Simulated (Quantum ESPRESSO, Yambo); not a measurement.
# SnSe2 (1T monolayer): G0W0 with Yambo, start to end, part 3 of 3

How does a plane-wave GW calculation on SnSe2 (1T monolayer) run from the first input to the gap?

Quantum ESPRESSO 7.5 and Yambo 5.3.0; PBE and many-body steps on it, plane waves. Known limits of the many-body steps: not at the basis limit.

So far. Step 4 (Bands along the symmetry lines): The gap is 0.754 eV, −0.055 eV from the run before at this level. Step 5 (Empty states on the mesh, 6×6×1 mesh, 196 bands): On this mesh the gap is 0.754 eV.

## (7) Screening and self-energy, 6×6×1 mesh, 196 bands, screening to 74.8 eV

G0W0 replaces the xc potential by the self-energy, built once from these orbitals. Only a window of levels is corrected, while the sums run over the empty bands that the input names.

This step: G0W0 on PBE with spin-orbit coupling, plane waves, norm-conserving pseudopotentials.

gw3.in

```
HF_and_locXC
gw0
dyson
ppa
em1d
rim_cut
rim_w
RandQpts= 3000000
RandGvec= 100 RL
CUTGeo= "slab z"
RandGvecW= 9 RL
EXXRLvcs= 104 Ry
VXCRLvcs= 416 Ry
Chimod= "HARTREE"
% BndsRnXp
 1 | 196 |
%
NGsBlkXp= 5.5 Ry
% LongDrXp
 1 | 1 | 0 |
%
% GbndRnge
 1 | 196 |
%
DysSolver= "n"
ExtendOut
PPAPntXp= 27.21138 eV
% QPkrange
 1 | 1 | 67 | 74 |
 4 | 4 | 67 | 74 |
%
```

The run is started by

```console
$ OMP_NUM_THREADS=4 mpirun -n 2 yambo -F gw3.in -J gw3 -C gw3 > gw3.log
```

What it wrote:

```text
 Yambo, version 5.3.0

 [02] CORE Variables Setup
 =========================

  [... cell, symmetries and grids as in the set-up ...]

  [02.05] Energies & Occupations
  ==============================

  [X] === General ===
  [X] Electronic Temperature                        :  0.000000  0.000000 [eV K]
  [X] Bosonic    Temperature                        :  0.000000  0.000000 [eV K]
  [X] Finite Temperature mode                       : no
  [X] El. density                                   :  0.35918E+24 [cm-3]
  [X] Fermi Level                                   :  0.190518 [eV]

  [X] === Gaps and Widths ===
  [X] Conduction Band Min                           :  0.754243 [eV]
  [X] Valence Band Max                              :  0.000000 [eV]
  [X] Filled Bands                                  :   70
  [X] Empty Bands                                   :   71  196
  [X] Direct Gap                                    :  1.079692 [eV]
  [X] Direct Gap localized at k                     :   4
  [X] Indirect Gap                                  :  0.754243 [eV]
  [X] Indirect Gap between kpts                     :   1   4
  [X] Last valence band width                       :  0.786190 [eV]
  [X] 1st conduction band width                     :  1.349995 [eV]

 [03] Transferred momenta grid and indexing
 ==========================================

 IBZ Q-points                                      :   7
 BZ  Q-points                                      :   36

 K/Q-points units:
 rlu = crystal or reduced units; cc = cartesian coordinates; iku = interal k-units

 Q [1]          [rlu]:  0.000000  0.000000  0.000000
 Q [2]          [rlu]:  0.44728E-18  0.16667       0.0000
 Q [3]          [rlu]:  0.89455E-18  0.33333       0.0000
 Q [4]          [rlu]: -0.13418E-17 -0.50000       0.0000
 Q [5]          [rlu]:  0.166667  0.166667  0.000000
 Q [6]          [rlu]:  0.166667  0.333333  0.000000
 Q [7]          [rlu]:  0.333333  0.333333  0.000000

 [04] Coloumb potential Random Integration (RIM)
 ===============================================

 Performing RIM of v_slab

  [04.01] RIM initialization
  ==========================

  * Diagonal components only detected *

  8 x (sBL volume)        :  0.041913 [a.u.]
  sBZ random points       :  3000000
  Points outside the sBZ  :  24000829
  RL volume               :  0.188608 [a.u.]
  Integrated volume       :  0.188602 [a.u.]

  [04.02] RIM integrals
  =====================

  Gamma point sphere radius             :  0.038790 [a.u.]
  Points outside the sphere             :  2398884
  [Int_sBZ(q=0) 1/q^2]*(Vol_sBZ)^(-1/3) =:  7.486587
                                 should be <:  7.795600

  Summary of Coulomb integrals for non-metallic bands |Q|[au] RIM/Bare

  Q [1] 0.100000E-4 0.960361 * Q [2] 0.165203 0.996423
  Q [5] 0.286140 1.024334 * Q [3] 0.330407 1.023185
  Q [6] 0.437087 1.017525 * Q [4] 0.495610 1.014631
  Q [7] 0.572281 1.011285
  Non-periodic chartesian directions : none
  Optical renormalization            :  28.34589 [au]
  Polarizability dimension           : length

 [05] Coloumb potential CutOffslab
 =================================

 Cut directionsZ
 Slab Cutoff:Z
 Symmetry test passed : yes

 [06] Dipoles
 ============

  [06.01] Setup: observables and procedures
  =========================================

  [WARNING] [x,Vnl] slows the Dipoles computation. To neglect it rename the ns.kb_pp file

 [07] Dynamic Dielectric Matrix (PPA)
 ====================================

 [WR./gw3//ndb.pp]---------------------------------------------------------------
  Brillouin Zone Q/K grids (IBZ/BZ)                :    7   36    7   36
  RL vectors                                       :  27517 [WF]
  Coulomb cutoff potential                         : slab z
  Electronic Temperature                           :  0.000000 [K]
  Bosonic    Temperature                           :  0.000000 [K]
  PPA    diel. fun.  energies                      : Perdew, Burke & Ernzerhof(X)+Perdew, Burke & Ernzerhof(C)
  wavefunctions                                    : Perdew, Burke & Ernzerhof(X)+Perdew, Burke & Ernzerhof(C)
  Global Gauge                                     : length
  X matrix size                                    :   329
  X band range                                     :    1  196
  X e/h energy range                               : -1.000000 -1.000000 [eV]
  X Time ordering                                  : R
  X Hxc Kernel                                     : HARTREE
  X Drude frequency                                :  0.000000  0.000000
  X poles                                          :  100.0000 [o/o]
  RL vectors in the sum                            :  27517
  [r,Vnl] included                                 : yes
  Field direction                                  :  0.707107E-5  0.707107E-5   0.00000
  BZ energy Double Grid                            : no
  BZ energy DbGd points                            : 0
  BZ Q point size factor                           : -1.000000
  X Optical Averaged directions                    : none

 [08] Local Exchange-Correlation + Non-Local Fock
 ================================================

 [VXC] Plane waves :  188435
 [EXS] Plane waves :  23595

 QP @ state[ 1 ] K range:  1  1
 QP @ state[ 1 ] b range:   67   74
 QP @ state[ 2 ] K range:   4   4
 QP @ state[ 2 ] b range:   67   74

 [xc] Functional : Perdew, Burke & Ernzerhof(X)+Perdew, Burke & Ernzerhof(C)
 [xc] LIBXC used to calculate xc functional
  PP Number of Atomic Species                      :  2
  NLCC RL compoments                               :  188435
  PP Number of Atomic Species                      :  2
  NLCC RL compoments                               :  188435

 [xc] E_xc :  -68.28903 [Ha]
      E_xc :  -136.5781 [Ry]

  Local XC kind (lXC) : Perdew, Burke & Ernzerhof(X)+Perdew, Burke & Ernzerhof(C)
  Non-Local XC kind (nlXC) : Hartree-Fock

  Corrections @ K [1] :  [eV]
 <67|nlXC|67> = -16.59424  0.60280E-17 <67|lXC|67> = -14.54086 -0.685823E-7
 <68|nlXC|68> = -16.59424 -0.47344E-17 <68|lXC|68> = -14.54086  0.962958E-7
 <69|nlXC|69> = -16.19554  0.96771E-17 <69|lXC|69> = -14.40027 -0.927973E-7
 <70|nlXC|70> = -16.19554 -0.12960E-16 <70|lXC|70> = -14.40027  0.927297E-7
 <71|nlXC|71> = -10.19345 -0.21900E-17 <71|lXC|71> = -13.18336  0.131993E-5
 <72|nlXC|72> = -10.19345  0.49233E-17 <72|lXC|72> = -13.18336  0.204769E-5
 <73|nlXC|73> = -7.546028  0.14035E-17 <73|lXC|73> = -11.44598  0.182000E-5
 <74|nlXC|74> = -7.546017 -0.98354E-18 <74|lXC|74> = -11.44597 -0.693810E-6

  Corrections @ K [4] :  [eV]
 <67|nlXC|67> = -16.16525  0.29661E-17 <67|lXC|67> = -13.59851  0.245983E-5
 <68|nlXC|68> = -16.16524 -0.71867E-17 <68|lXC|68> = -13.59850  0.676843E-7
 <69|nlXC|69> = -16.17581 -0.85212E-17 <69|lXC|69> = -14.04408  0.149396E-5
 <70|nlXC|70> = -16.17579  0.86605E-17 <70|lXC|70> = -14.04406 -0.121083E-5
 <71|nlXC|71> = -9.753827  0.20240E-17 <71|lXC|71> = -12.74086  0.750678E-6
 <72|nlXC|72> = -9.753820  0.30810E-17 <72|lXC|72> = -12.74086 -0.278701E-6
 <73|nlXC|73> = -7.113163 -0.27209E-19 <73|lXC|73> = -11.19636  0.798513E-6
 <74|nlXC|74> = -7.113157 -0.80993E-18 <74|lXC|74> = -11.19635  0.912783E-6

 [09] Dyson equation: Newton solver
 ==================================

  [09.01] RIM-W interpolation
  ===========================

  [WARNING] RIM-W works only for 2D semiconductors with slab cutoff
  Found compatible q grid: 2D
  q_min[ 1 ]:  0.16667      0.61315E-12   0.0000     [rlu]
   0.166667  0.083333  0.000000 [iku]
  q_min[ 2 ]:  0.44728E-18  0.16667       0.0000     [rlu]
   0.49686E-11  0.16667       0.0000     [iku]
  G-vectors :   9
  G-vectors loaded:   61
  Number of interpolated frequencies:  2

  Evaluating coefficients q = 0
  Evaluating coefficients q = 0

  [09.02] RIM-W integrals
  =======================

  8 x (sBL volume)        :  0.041913 [a.u.]
  sBZ random points       :  3000000
  Points outside the sBZ  :  24000829
  RL volume               :  0.188608 [a.u.]
  Integrated volume       :  0.188602 [a.u.]

  [09.03] RIM integrals
  =====================

  Comparison between head Wc = W - v averages: < Wc > [au] RIM-W/RIM

   < -Wc [Q = 1] > 0.333865E-1 0.417251E-4 * < -Wc [Q = 2] > 0.005520 0.005354
   < -Wc [Q = 3] > 0.001067 0.001048 * < -Wc [Q = 4] > 0.368852E-3 0.364770E-3
   < -Wc [Q = 5] > 0.001543 0.001513 * < -Wc [Q = 6] > 0.524702E-3 0.519630E-3
   < -Wc [Q = 7] > 0.254758E-3 0.253494E-3

  Comparison between head Wc = W - v averages: < Wc > [au] RIM-W/RIM

   < -Wc [G = 1,G`=0] > 0.333865E-1 0.417251E-4 * < -Wc [G = 2,G`=0] >-0.001766 0.000000
   < -Wc [G = 3,G`=0] >-0.001766 0.000000 * < -Wc [G = 4,G`=0] >-0.261073E-4  0.00000
   < -Wc [G = 5,G`=0] >-0.260888E-4  0.00000 * < -Wc [G = 6,G`=0] > 0.149838E-3  0.00000
   < -Wc [G = 7,G`=0] > 0.149815E-3  0.00000 * < -Wc [G = 8,G`=0] >-0.227305E-4  0.00000
   < -Wc [G = 9,G`=0] >-0.227286E-4  0.00000

 [10] G0W0 (W PPA)
 =================

 [  GW  ] Bands range     :    1  196
 [GW/PPA] G damping       :  0.100000 [eV]

 QP @ state[ 1 ] K range:  1  1
 QP @ state[ 1 ] b range:   67   74
 QP @ state[ 2 ] K range:   4   4
 QP @ state[ 2 ] b range:   67   74

  Sc/G bands                                       :    1  196
  Sc/G damping                                     :  0.100000 ev
  Sc bands terminator                              : no
  Sx RL components                                 :  23595

  QP @ state[ 1 ] K range                          :  1  1
  QP @ state[ 1 ] b range                          :   67   74
  QP @ state[ 2 ] K range                          :   4   4
  QP @ state[ 2 ] b range                          :   67   74
  GF energies kind                                 : Perdew, Burke & Ernzerhof(X)+Perdew, Burke & Ernzerhof(C)
  GF WF`s kind                                     : Perdew, Burke & Ernzerhof(X)+Perdew, Burke & Ernzerhof(C)
  Xs energies kind                                 : Perdew, Burke & Ernzerhof(X)+Perdew, Burke & Ernzerhof(C)
  Xs WF`s kind                                     : Perdew, Burke & Ernzerhof(X)+Perdew, Burke & Ernzerhof(C)

 [14] Game Over & Game summary
```

Numbers from this step:

| Item | Value |
| --- | --- |
| G0W0 gap on the points computed | 1.815 eV |
| starting gap on the mesh | 0.7542 eV |
| k of the valence top | 0, 0, 0 |
| k of the conduction bottom | 0, -0.5, 0 |
| least direct G0W0 gap on the computed points | 2.232 eV |
| Z at the valence top | 0.7493 |
| Z at the conduction bottom | 0.7637 |

The gap on the mesh goes from 0.75 eV to 1.81 eV, a correction of +1.06 eV. The start differs from the 0.81 eV found before because the two sample other k points.

Limits: finite bands, cutoff and mesh. v1 is the top filled band, c1 the lowest empty one. The levels before and after the correction (eV, zero at the valence-band top of each column):

|  | conduction bottom | valence top |
| --- | --- | --- |
| Kohn-Sham | 0.75 | 0.00 |
| G0W0 | 1.81 | 0.00 |

|  | level | energy (eV) |
| --- | --- | --- |
| Kohn-Sham | Γ v3 | -0.279 |
| Kohn-Sham | Γ v2-v1 | 0.000 |
| Kohn-Sham | Γ c1-c2 | 1.455 |
| Kohn-Sham | Γ c3 | 2.960 |
| Kohn-Sham | (0 -0.5 0) v3 | -0.751 |
| Kohn-Sham | (0 -0.5 0) v2-v1 | -0.325 |
| Kohn-Sham | (0 -0.5 0) c1-c2 | 0.754 |
| Kohn-Sham | (0 -0.5 0) c3 | 4.021 |
| G0W0 | Γ v3 | -0.278 |
| G0W0 | Γ v2-v1 | 0.000 |
| G0W0 | Γ c1-c2 | 2.544 |
| G0W0 | Γ c3 | 3.901 |
| G0W0 | (0 -0.5 0) v3 | -0.943 |
| G0W0 | (0 -0.5 0) v2-v1 | -0.417 |
| G0W0 | (0 -0.5 0) c1-c2 | 1.815 |
| G0W0 | (0 -0.5 0) c3 | 5.025 |

## (8) Where the time went

Times are wall times on the hardware named with each run, good to a factor of about two.

| step | time | memory (GiB) |
| --- | --- | --- |
| relaxation | 60 s | 1.5 |
| ground state | 3 min | 4.9 |
| bands along the symmetry lines | 76 s | 3.8 |
| empty states on the mesh | 1.7 min | 3.7 |

## (9) Outcome

```yaml
pbe_gap: 0.75 eV, indirect
g0w0_gap_on_the_mesh: 1.81 eV
gw_settings: 6×6×1 mesh, 196 bands, screening to 74.8 eV, Godby-Needs plasmon pole
known_limits: not at the basis limit
```

**Reading.** G0W0 moves the gap on the mesh from 0.75 eV to 1.81 eV (+1.06 eV), with Z of 0.75 and 0.76 at the edges. Only 2 of the mesh's irreducible points were corrected, so a valley elsewhere could overtake. The dearest step here is «screening and self-energy». Bands and cutoff are finite, so the gap is not at the basis limit. The miss can reach some tenths of an eV and take either sign; the mesh is an error of its own. In the G0W0 run levels were corrected at 2 k points alone, so a gap called «on the mesh» is the least over those, and an edge elsewhere would be missed.

[Paths, hosts, dates, memory and timing lines, banners, echoed tables and standing remarks are left out of the program output.]

[Logs are printed without paths, hosts, clocks, repeated set-up lines and the standing remarks that a program may print on its own settings, such as how far it seeks lower states.]

[Runs of the session that timed out or met a known fault of the program may be left out.]

[Hosts, paths, dates, database ids (printed as entryN), source tags and the programs' standing remarks are cut or masked in the printed files.]
